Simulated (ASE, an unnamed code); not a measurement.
**What do other settings change for h-BN/1T-TaS2 heterobilayer (59 atoms)?**

The cell holds 59 atoms: 16 B, 16 N, 9 Ta and 18 S. Its edges and angles: a = 10.048 Å, b = 10.048 Å, c = 18.370 Å, α = 90.0°, β = 90.0°, γ = 120.0°. It derives from BN and TaS2. 16 cells of h-BN (a = 2.504 Å, strained +0.32 %) and 9 cells of 1T-TaS2 (a = 3.36 Å, -0.32 %) on one hexagonal cell, twist 0.00 deg; facing planes 3.31 Å apart; 12 Å of vacuum; displaced by a Gaussian of 0.01 Å. Regions: layer 1, 32 atoms (16 B and 16 N); layer 2, 27 atoms (9 Ta and 18 S). Vacuum lies along c.

Geometry: as built.

Reference run: Kohn-Sham DFT, PBE+D4, PAW (set soft_2), plane waves (unnamed code), cutoff 420 eV, k-mesh 2×2×1, fermi-dirac smearing of 0.025 eV.

- r.m.s. force component: 0.3149 eV/Å
- spacing of highest filled and lowest empty level: 0.008 eV
- SCF cycles: 15
- time: 3.7 min on 4 threads of Arm Neoverse V2, shared host

Variants, in no order:
A. Γ point alone
B. cutoff 350 eV
C. support functions medium
D. functional revPBE+D4
E. dispersion D3(BJ)+ATM

**Question.** Rank the variants by how far their forces lie from the reference's, least first.

C, B, E, D, A.

| variant | Δ force, r.m.s. (meV/Å) | share of r.m.s. force (%) |
| --- | --- | --- |
| C. support functions medium | 0.536 | 0.170 |
| B. cutoff 350 eV | 3.09 | 0.982 |
| E. dispersion D3(BJ)+ATM | 4.88 | 1.55 |
| D. functional revPBE+D4 | 20.4 | 6.48 |
| A. Γ point alone | 144 | 45.7 |

The slab bears a dipole and has periodic images along its normal, so a spurious field crosses the vacuum. The electron count is odd and the run has no spin polarisation.

[Hosts, paths, dates, database ids (printed as entryN), source tags and the programs' standing remarks are cut or masked in the printed files.]
